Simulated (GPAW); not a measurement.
## How the smearing moves the magnetism of 1 ML Cr on Cu(111), fcc site, 1 substrate layers

Wanted: the cheapest choice of the smearing that holds the magnetic results of 1 ML Cr on Cu(111), fcc site, 1 substrate layers.

Program: GPAW 26.7.0. Level of theory: PBE; plane waves with GPAW's PAW setups, scalar-relativistic. Results are calculated unless marked as measured.

**1. The structure**

The cell holds 2 atoms: 1 Cu and 1 Cr. Its edges and angles: a = 2.556 Å, b = 2.556 Å, c = 16.089 Å, α = 90.0°, β = 90.0°, γ = 120.0°. pseudomorphic film on the substrate's lattice, hard-sphere layer spacings, unrelaxed, 14 A of vacuum. Vacuum lies along c.

**2. Rung 1 (width 0.4 eV), start ferro +**

A wide smearing converges easily but acts like a high temperature on the moments; each rung narrows it.

File order1.py:

```python
import json
import numpy as np
from ase import Atoms
from ase.parallel import paropen, parprint
from gpaw import GPAW

atoms = Atoms(['Cu', 'Cr'],
    cell=[[2.556191, 0.0, 0.0],
         [-1.278096, 2.213726, 0.0],
         [0.0, 0.0, 16.089453]],
    scaled_positions=[[0.0, 0.0, 0.435068],
         [0.666667, 0.333333, 0.564932]],
    pbc=True,
    magmoms=[0.0, 2.5])
atoms.calc = GPAW(mode={'name': 'pw', 'ecut': 550},
    xc='PBE',
    kpts={'size': (12, 12, 1), 'gamma': True},
    occupations={'name': 'fermi-dirac', 'width': 0.4},
    convergence={'density': 1e-05, 'energy': 1e-05},
    maxiter=200,
    mixer={'name': 'pulay', 'beta': 0.1, 'nmaxold': 8, 'weight': 50},
    symmetry={'tolerance': 1e-4},
    txt='order1.txt')
e = atoms.get_potential_energy(force_consistent=True)
res = {'free_energy': e, 'energy_sigma0': atoms.get_potential_energy(), 'fermi_energy': atoms.calc.get_fermi_level()}
res['moments'] = atoms.get_magnetic_moments().tolist()
res['total'] = atoms.get_magnetic_moment()
parprint('site moments (muB):', np.round(res['moments'], 3))
parprint(f"total moment: {res['total']:.3f} muB")
parprint(f'free energy: {e:.6f} eV')
atoms.calc.write('order1.gpw')
with paropen('results.json', 'w') as f:
    json.dump(res, f)
```

Command:

```sh
$ OMP_NUM_THREADS=1 python3 order1.py > order1.log
```

Numbers of over 12 decimals in the logs are rounded to 6 here.

What it wrote:

```text
site moments (muB): [0. 0.]
total moment: 0.000 muB
free energy: -11.708809 eV

--- order1.txt ---
Input parameters:
  mode=PW(ecut=550),
  convergence={'density': 1e-05, 'energy': 1e-05},
  kpts=MonkhorstPack(size=(12, 12, 1), gamma=True),
  maxiter=200,
  mixer=Pulay(name='pulay', nmaxold=8, beta=0.1, weight=50, sigma=0.015, g_ss=None),
  occupations=Occupations(name='fermi-dirac', width=0.4),
  symmetry=Symmetry(tolerance=0.0001),
  xc=XC(name='PBE')

Diagonalizing LCAO Hamiltonian
Converting LCAO to pw mode

           Cr

       Cu

Atoms  # Å, Bohr magnetons
|   | symbol |        x |        y |        z |    initial magnetic moments |
|---|--------|----------|----------|----------|-----------------------------|
| 0 |     Cu | 0.000000 | 0.000000 | 7.000006 | ( 0.0000,  0.0000,  0.0000) |
| 1 |     Cr | 1.278097 | 0.737908 | 9.089447 | ( 0.0000,  0.0000,  2.5000) |

Unit cell  # Å
| periodic |         x |        y |         z |   lengths |     angles |
|----------|-----------|----------|-----------|-----------|------------|
|      yes |  2.556191 | 0.000000 |  0.000000 |  2.556191 |  90.000000 |
|      yes | -1.278096 | 2.213726 |  0.000000 |  2.556191 |  90.000000 |
|      yes |  0.000000 | 0.000000 | 16.089453 | 16.089453 | 120.000014 |

Number of symmetries: 6

BZ-sampling:
  Number of BZ points: 144
  Number of IBZ points: 19

  Monkhorst-Pack size: [12, 12, 1]
  Monkhorst-Pack shift: [0.041667, 0.041667, 0.0]

Plane wave coefficients: 2715
Cutoff: 550.0 eV

Spin-components: 2 (collinear spins)
Bands:           16
Projectors:      12
Spin-degeneracy: 1
Datatype:        complex128

Parallelization:
  kpt:    1
  domain: 1
  band:   1

Density:
  Valence electrons: 17.0
  Components: 2
  Grid points: [14 14 90]
  Charge: 0.0  # |e|

Potential:
  Grid points: [14 14 90]

[... setups left out ...]
Reference energy: -73603.829291  # eV

eigensolver:
  PPCG
  Converge bands: occupied
  niter=2

density mixing:
  Pulay-Mixer
  Linear mixing parameters: 0.1
  Old densities: 8
  Fourier metric: weight=50, sigma=0.015

occupation numbers:
  Fermi-Dirac:
    width: 0.4000  # eV

poisson solver:
  ecut: 4400.0  # eV

xc functional:
  name: PBE with 2 nearest neighbor stencil

convergence criteria:
- Maximum integral of absolute [dens]ity change: 1e-05 electrons / valence electron
- Maximum [total energy] change in last 3 cyles: 1e-05 eV / valence electron
- Maximum integral of absolute [eigenst]ate change: 4e-08 eV^2 / valence electron
maximum number of iterations: 200

SCF iterations
|iter     |      energy | eigst |  dens |  magmom |
|---------|-------------|-------|-------|---------|
|iter:   1|       0s |  -25.959142 | +0.32 |       |  +2.4906|
|iter:   2|       2s |  -77.097472 | +1.13 | -0.14 |  +2.3080|
|iter:   3|       3s |  -19.711985 | +0.52 | -0.10 |  +2.1962|
|iter:   4|       5s |  -13.490276 | -0.59 | -0.52 |  +2.1397|
|iter:   5|       6s |  -11.165297 | -0.84 | -0.76 |  +2.0770|
|iter:   6|       7s |  -10.957452 | -1.50 | -1.05 |  +2.0163|
|iter:   7|       9s |  -10.992649 | -1.37 | -1.19 |  +1.8737|
|iter:   8|      10s |  -11.094880 | -1.26 | -1.11 |  +1.6739|
|iter:   9|      12s |  -11.126734 | -2.88 | -1.31 |  +1.6563|
|iter:  10|      13s |  -10.934686 | -1.68 | -1.30 |  +1.4795|
[... 23 iterations left out ...]
|iter:  34|      46s |  -10.947712c| -6.06 | -3.62 |  +0.0077|
|iter:  35|      47s |  -10.947719c| -7.00 | -4.01 |  +0.0052|
|iter:  36|      49s |  -10.947721c| -7.06 | -4.16 |  +0.0016|
|iter:  37|      50s |  -10.947725c| -7.61c| -4.39 |  +0.0011|
|iter:  38|      50s |  -10.947731c| -7.58c| -4.48 |  +0.0022|
|iter:  39|      52s |  -10.947730c| -7.71c| -4.63 |  +0.0018|
|iter:  40|      52s |  -10.947730c| -8.20c| -4.65 |  +0.0016|
|iter:  41|      53s |  -10.947730c| -7.75c| -4.67 |  +0.0005|
|iter:  42|      54s |  -10.947730c| -8.36c| -4.96 |  +0.0003|
|iter:  43|      55s |  -10.947730c| -8.37c| -5.04c|  +0.0004|

Converged in 43 steps
Energy contributions relative to reference atoms: (reference = -73603.829291)

Energy contributions:
  Kinetic:         -29.626049
  Coulomb:          21.303621
  Zero:              0.199825
  External:          0.000000
  Xc:               -2.064047
  Entropy:          -1.522159
  Spinorbit:         0.000000
  ----------------------------
  Free energy:     -11.708809
  Extrapolated:    -10.947730

dipole moment: (-0.409145, -6.214736, -0.020479)  # |e|*Ang

Total magnetic moment: (0.000000, 0.000000, 0.000378)

Local magnetic moments
|        x |        y |        z |
|----------|----------|----------|
| 0.000000 | 0.000000 | 0.000007 |  # Cu   0
| 0.000000 | 0.000000 | 0.000279 |  # Cr   1

Fermi level: -0.983
Eigenvalues  # (at kpt = [-0.000, -0.000, 0.000])
| band index |      eig [eV] | occ [0-1] |      eig [eV] | occ [0-1] |
|------------|---------------|-----------|---------------|-----------|
|          0 |        -8.440 |     1.000 |        -8.440 |     1.000 |
|        ... |               |           |               |           |
|          2 |        -3.981 |     0.999 |        -3.981 |     0.999 |
|          3 |        -3.981 |     0.999 |        -3.981 |     0.999 |
|          4 |        -3.672 |     0.999 |        -3.672 |     0.999 |
|          5 |        -3.282 |     0.997 |        -3.282 |     0.997 |
|          6 |        -3.282 |     0.997 |        -3.282 |     0.997 |
|          7 |        -1.888 |     0.906 |        -1.888 |     0.906 |
|          8 |        -1.075 |     0.557 |        -1.075 |     0.557 |
|          9 |        -1.075 |     0.557 |        -1.075 |     0.557 |
|         10 |        -0.804 |     0.390 |        -0.804 |     0.390 |
|         11 |         0.480 |     0.025 |         0.480 |     0.025 |
|         12 |         0.480 |     0.025 |         0.480 |     0.025 |
|         13 |         3.495 |     0.000 |         3.495 |     0.000 |
|         14 |         3.704 |     0.000 |         3.704 |     0.000 |
|         15 |         5.434 |     0.000 |         5.434 |     0.000 |

No gap
No difference between direct/indirect transitions
```

Run time: 59 s. Hardware: 1 MPI rank of Intel Xeon Platinum 8488C (Sapphire Rapids), shared host; peak memory 0.2 GiB.

Numbers from this step:

- final state: non-magnetic

After 43 cycles the seed has died away: no moment is left.

**3. Rung 1 (width 0.4 eV), start antiferro q=(0,1/2,0) +-**

The second start gives the energy difference between the two end states, the quantity that is followed up the ladder. Its q is in fractions of the reciprocal vectors of the first run's cell.

order2.py is the script of step 2 with these lines changed:

```diff
@@ -6,13 +6,15 @@
 
-atoms = Atoms(['Cu', 'Cr'],
+atoms = Atoms(['Cu', 'Cu', 'Cr', 'Cr'],
     cell=[[2.556191, 0.0, 0.0],
-         [-1.278096, 2.213726, 0.0],
+         [-2.556192, 4.427452, 0.0],
          [0.0, 0.0, 16.089453]],
     scaled_positions=[[0.0, 0.0, 0.435068],
-         [0.666667, 0.333333, 0.564932]],
+         [0.0, 0.5, 0.435068],
+         [0.666667, 0.1666665, 0.564932],
+         [0.666667, 0.6666665, 0.564932]],
     pbc=True,
-    magmoms=[0.0, 2.5])
+    magmoms=[0.0, 0.0, 2.5, -2.5])
 atoms.calc = GPAW(mode={'name': 'pw', 'ecut': 550},
     xc='PBE',
-    kpts={'size': (12, 12, 1), 'gamma': True},
+    kpts={'size': (12, 6, 1), 'gamma': True},
     occupations={'name': 'fermi-dirac', 'width': 0.4},
@@ -22,3 +24,3 @@
     symmetry={'tolerance': 1e-4},
-    txt='order1.txt')
+    txt='order2.txt')
 e = atoms.get_potential_energy(force_consistent=True)
@@ -30,3 +32,3 @@
 parprint(f'free energy: {e:.6f} eV')
-atoms.calc.write('order1.gpw')
+atoms.calc.write('order2.gpw')
 with paropen('results.json', 'w') as f:
```

Command:

```sh
$ OMP_NUM_THREADS=1 python3 order2.py > order2.log
```

What it wrote:

```text
site moments (muB): [ 0.006 -0.006  1.898 -1.898]
total moment: -0.000 muB
free energy: -23.538475 eV

--- order2.txt ---
Input parameters:
  mode=PW(ecut=550),
  convergence={'density': 1e-05, 'energy': 1e-05},
  kpts=MonkhorstPack(size=(12, 6, 1), gamma=True),
  maxiter=200,
  mixer=Pulay(name='pulay', nmaxold=8, beta=0.1, weight=50, sigma=0.015, g_ss=None),
  occupations=Occupations(name='fermi-dirac', width=0.4),
  symmetry=Symmetry(tolerance=0.0001),
  xc=XC(name='PBE')

Diagonalizing LCAO Hamiltonian
Converting LCAO to pw mode

            Cr

              Cr
        Cu

          Cu

Atoms  # Å, Bohr magnetons
|   | symbol |         x |        y |        z |    initial magnetic moments |
|---|--------|-----------|----------|----------|-----------------------------|
| 0 |     Cu |  0.000000 | 0.000000 | 7.000006 | ( 0.0000,  0.0000,  0.0000) |
| 1 |     Cu | -1.278096 | 2.213726 | 7.000006 | ( 0.0000,  0.0000,  0.0000) |
| 2 |     Cr |  1.278097 | 0.737908 | 9.089447 | ( 0.0000,  0.0000,  2.5000) |
| 3 |     Cr |  0.000001 | 2.951634 | 9.089447 | ( 0.0000,  0.0000, -2.5000) |

Number of symmetries: 1

BZ-sampling:
  Number of BZ points: 72
  Number of IBZ points: 38

  Monkhorst-Pack size: [12, 6, 1]
  Monkhorst-Pack shift: [0.041667, 0.083333, 0.0]

Plane wave coefficients: 5390
Cutoff: 550.0 eV

Spin-components: 2 (collinear spins)
Bands:           25
Projectors:      24
Spin-degeneracy: 1
Datatype:        complex128

Parallelization:
  kpt:    1
  domain: 1
  band:   1

Density:
  Valence electrons: 34.0
  Components: 2
  Grid points: [14 28 90]
  Charge: 0.0  # |e|

Potential:
[...]
|iter:  37|     334s |  -22.272961c| -8.31c| -5.00 |  -0.0000|
|iter:  38|     339s |  -22.272959c| -8.64c| -5.16c|  -0.0000|

Converged in 38 steps
Energy contributions relative to reference atoms: (reference = -147207.658582)

Energy contributions:
  Kinetic:         -45.669260
  Coulomb:          31.687211
  Zero:              0.368828
  External:          0.000000
  Xc:               -7.394221
  Entropy:          -2.531033
  Spinorbit:         0.000000
  ----------------------------
  Free energy:     -23.538475
  Extrapolated:    -22.272959

dipole moment: (-0.860445, -12.401130, -0.030301)  # |e|*Ang

Total magnetic moment: (0.000000, 0.000000, -0.000002)

Local magnetic moments
|        x |        y |         z |
|----------|----------|-----------|
| 0.000000 | 0.000000 |  0.006076 |  # Cu   0
| 0.000000 | 0.000000 | -0.006076 |  # Cu   1
| 0.000000 | 0.000000 |  1.898418 |  # Cr   2
| 0.000000 | 0.000000 | -1.898420 |  # Cr   3

Fermi level: -0.900
Eigenvalues  # (at kpt = [-0.000, 0.000, 0.000])
| band index |      eig [eV] | occ [0-1] |      eig [eV] | occ [0-1] |
|------------|---------------|-----------|---------------|-----------|
|          0 |        -8.420 |     1.000 |        -8.420 |     1.000 |
|        ... |               |           |               |           |
|          8 |        -3.460 |     0.998 |        -3.460 |     0.998 |
|          9 |        -3.380 |     0.998 |        -3.380 |     0.998 |
|         10 |        -3.202 |     0.997 |        -3.202 |     0.997 |
|         11 |        -3.193 |     0.997 |        -3.193 |     0.997 |
[...]
|         21 |         1.075 |     0.007 |         1.075 |     0.007 |
|         22 |         1.428 |     0.003 |         1.428 |     0.003 |
|         23 |         2.049 |     0.001 |         2.049 |     0.001 |
|         24 |         2.068 |     0.001 |         2.068 |     0.001 |

No gap
No difference between direct/indirect transitions
```

Elapsed: 5.9 min, on 1 MPI rank; peak memory 0.43 GiB.

Spin moment in the augmentation sphere by atom:

| atom | spin moment in the augmentation sphere (μB) |
| --- | --- |
| Cu1 | 0.01 |
| Cu2 | -0.01 |
| Cr3 | 1.90 |
| Cr4 | -1.90 |

Read from the output:

- magnetization: 0 μB
- final state: antiferromagnetic

This start lies -60.4 meV a seeded atom from the first; its largest moment is 1.90 μB.

**4. Rung 2 (width 0.2 eV), start ferro +**

order1.py is the script of step 2 with these lines changed:

```diff
@@ -17,3 +17,3 @@
     kpts={'size': (12, 12, 1), 'gamma': True},
-    occupations={'name': 'fermi-dirac', 'width': 0.4},
+    occupations={'name': 'fermi-dirac', 'width': 0.2},
     convergence={'density': 1e-05, 'energy': 1e-05},
```

Command:

```sh
$ OMP_NUM_THREADS=1 python3 order1.py > order1.log
```

What it wrote:

```text
site moments (muB): [-0. -0.]
total moment: -0.000 muB
free energy: -11.124982 eV

--- order1.txt ---
Input parameters:
  mode=PW(ecut=550),
  convergence={'density': 1e-05, 'energy': 1e-05},
  kpts=MonkhorstPack(size=(12, 12, 1), gamma=True),
  maxiter=200,
  mixer=Pulay(name='pulay', nmaxold=8, beta=0.1, weight=50, sigma=0.015, g_ss=None),
  occupations=Occupations(name='fermi-dirac', width=0.2),
[...]
|          4 |        -3.642 |     1.000 |        -3.642 |     1.000 |
|          5 |        -3.225 |     1.000 |        -3.225 |     1.000 |
[...]
|         12 |         0.411 |     0.001 |         0.411 |     0.001 |
|         13 |         3.448 |     0.000 |         3.448 |     0.000 |
|         14 |         3.748 |     0.000 |         3.747 |     0.000 |
|         15 |         5.433 |     0.000 |         5.433 |     0.000 |

No gap
No difference between direct/indirect transitions


[key lines of the parts left out:]
Free energy:     -11.124982
Converged in 55 steps
dipole moment: (-0.396156, -6.216327, -0.032763)  # |e|*Ang
Fermi level: -1.018
```

Run time: 79 s. Hardware: 1 MPI rank; peak memory 0.2 GiB.

This step gave:

- final state: non-magnetic

After 55 cycles the seed has died away: no moment is left.

**5. Rung 2 (width 0.2 eV), start antiferro q=(0,1/2,0) +-**

order2.py is the script of step 3 with these lines changed:

```diff
@@ -19,3 +19,3 @@
     kpts={'size': (12, 6, 1), 'gamma': True},
-    occupations={'name': 'fermi-dirac', 'width': 0.4},
+    occupations={'name': 'fermi-dirac', 'width': 0.2},
     convergence={'density': 1e-05, 'energy': 1e-05},
```

Command:

```sh
$ OMP_NUM_THREADS=1 python3 order2.py > order2.log
```

What it wrote:

```text
site moments (muB): [ 0.011 -0.011  2.468 -2.468]
total moment: 0.000 muB
free energy: -22.650750 eV

--- order2.txt ---
Input parameters:
  mode=PW(ecut=550),
  convergence={'density': 1e-05, 'energy': 1e-05},
  kpts=MonkhorstPack(size=(12, 6, 1), gamma=True),
  maxiter=200,
  mixer=Pulay(name='pulay', nmaxold=8, beta=0.1, weight=50, sigma=0.015, g_ss=None),
  occupations=Occupations(name='fermi-dirac', width=0.2),
[...]
|         10 |        -3.050 |     1.000 |        -3.050 |     1.000 |
|         11 |        -3.042 |     1.000 |        -3.042 |     1.000 |
[...]
|         21 |         1.349 |     0.000 |         1.349 |     0.000 |
|         22 |         1.850 |     0.000 |         1.850 |     0.000 |
|         23 |         2.200 |     0.000 |         2.200 |     0.000 |
|         24 |         2.390 |     0.000 |         2.390 |     0.000 |

No gap
No difference between direct/indirect transitions


[key lines of the parts left out:]
Free energy:     -22.650750
Converged in 37 steps
dipole moment: (-0.882075, -12.372942, -0.036676)  # |e|*Ang
Fermi level: -0.844
```

The job ended after 5.6 min (1 MPI rank; peak memory 0.43 GiB).

Numbers from this step:

```
magnetization  : 0 μB
final state    : antiferromagnetic
largest moment : 2.468 μB
```

This start lies -200.4 meV a seeded atom from the first, a change of -140.0 meV since rung 1; its largest moment is 2.47 μB.

**6. Rung 3 (width 0.1 eV), start ferro +**

order1.py is the script of step 4 with these lines changed:

```diff
@@ -17,3 +17,3 @@
     kpts={'size': (12, 12, 1), 'gamma': True},
-    occupations={'name': 'fermi-dirac', 'width': 0.2},
+    occupations={'name': 'fermi-dirac', 'width': 0.1},
     convergence={'density': 1e-05, 'energy': 1e-05},
```

Command:

```sh
$ OMP_NUM_THREADS=1 python3 order1.py > order1.log
```

What it wrote:

```text
site moments (muB): [ 0. -0.]
total moment: -0.000 muB
free energy: -10.979004 eV

--- order1.txt ---
Input parameters:
  mode=PW(ecut=550),
  convergence={'density': 1e-05, 'energy': 1e-05},
  kpts=MonkhorstPack(size=(12, 12, 1), gamma=True),
  maxiter=200,
  mixer=Pulay(name='pulay', nmaxold=8, beta=0.1, weight=50, sigma=0.015, g_ss=None),
  occupations=Occupations(name='fermi-dirac', width=0.1),
[...]
|          4 |        -3.619 |     1.000 |        -3.619 |     1.000 |
|          5 |        -3.194 |     1.000 |        -3.194 |     1.000 |
[...]
|         12 |         0.419 |     0.000 |         0.419 |     0.000 |
|         13 |         3.423 |     0.000 |         3.423 |     0.000 |
|         14 |         3.768 |     0.000 |         3.768 |     0.000 |
|         15 |         5.430 |     0.000 |         5.430 |     0.000 |

No gap
No difference between direct/indirect transitions


[key lines of the parts left out:]
Free energy:     -10.979004
Converged in 48 steps
dipole moment: (-0.393561, -6.217425, -0.039886)  # |e|*Ang
Fermi level: -1.006
```

Wall time 68 s (1 MPI rank); peak memory 0.2 GiB.

Numbers from this step:

| Property | Result |
| --- | --- |
| final state | non-magnetic |

After 48 cycles the seed has died away: no moment is left.

**7. Rung 3 (width 0.1 eV), start antiferro q=(0,1/2,0) +-**

order2.py is the script of step 5 with these lines changed:

```diff
@@ -19,3 +19,3 @@
     kpts={'size': (12, 6, 1), 'gamma': True},
-    occupations={'name': 'fermi-dirac', 'width': 0.2},
+    occupations={'name': 'fermi-dirac', 'width': 0.1},
     convergence={'density': 1e-05, 'energy': 1e-05},
```

Command:

```sh
$ OMP_NUM_THREADS=1 python3 order2.py > order2.log
```

What it wrote:

```text
site moments (muB): [ 0.014 -0.014  2.585 -2.585]
total moment: -0.000 muB
free energy: -22.446866 eV

--- order2.txt ---
Input parameters:
  mode=PW(ecut=550),
  convergence={'density': 1e-05, 'energy': 1e-05},
  kpts=MonkhorstPack(size=(12, 6, 1), gamma=True),
  maxiter=200,
  mixer=Pulay(name='pulay', nmaxold=8, beta=0.1, weight=50, sigma=0.015, g_ss=None),
  occupations=Occupations(name='fermi-dirac', width=0.1),
[...]
|         10 |        -3.014 |     1.000 |        -3.014 |     1.000 |
|         11 |        -3.009 |     1.000 |        -3.009 |     1.000 |
[...]
|         21 |         1.409 |     0.000 |         1.409 |     0.000 |
|         22 |         1.926 |     0.000 |         1.926 |     0.000 |
|         23 |         2.235 |     0.000 |         2.235 |     0.000 |
|         24 |         2.477 |     0.000 |         2.477 |     0.000 |

No gap
No difference between direct/indirect transitions


[key lines of the parts left out:]
Free energy:     -22.446866
Converged in 38 steps
dipole moment: (-0.889286, -12.364407, -0.036390)  # |e|*Ang
Fermi level: -0.823
```

Wall time 5.9 min (1 MPI rank); peak memory 0.43 GiB.

This step gave:

```
magnetization  : 0 μB
final state    : antiferromagnetic
largest moment : 2.585 μB
```

This start lies -244.4 meV a seeded atom from the first, a change of -44.0 meV since rung 2; its largest moment is 2.59 μB.

(Part 1 of 2 ends here.)

[Logs and program files are shortened in this print: banners, set-up blocks, solver, clock and traceback lines can be left out without a mark of their own.]

[Logs are printed without paths, hosts, clocks, repeated set-up lines and the standing remarks that a program may print on its own settings, such as how far it seeks lower states.]

[Hosts, paths, dates, database ids (printed as entryN), source tags and the programs' standing remarks are cut or masked in the printed files.]

[Where a cell is said to come from a database of computed structures, the database is the Materials Project.]
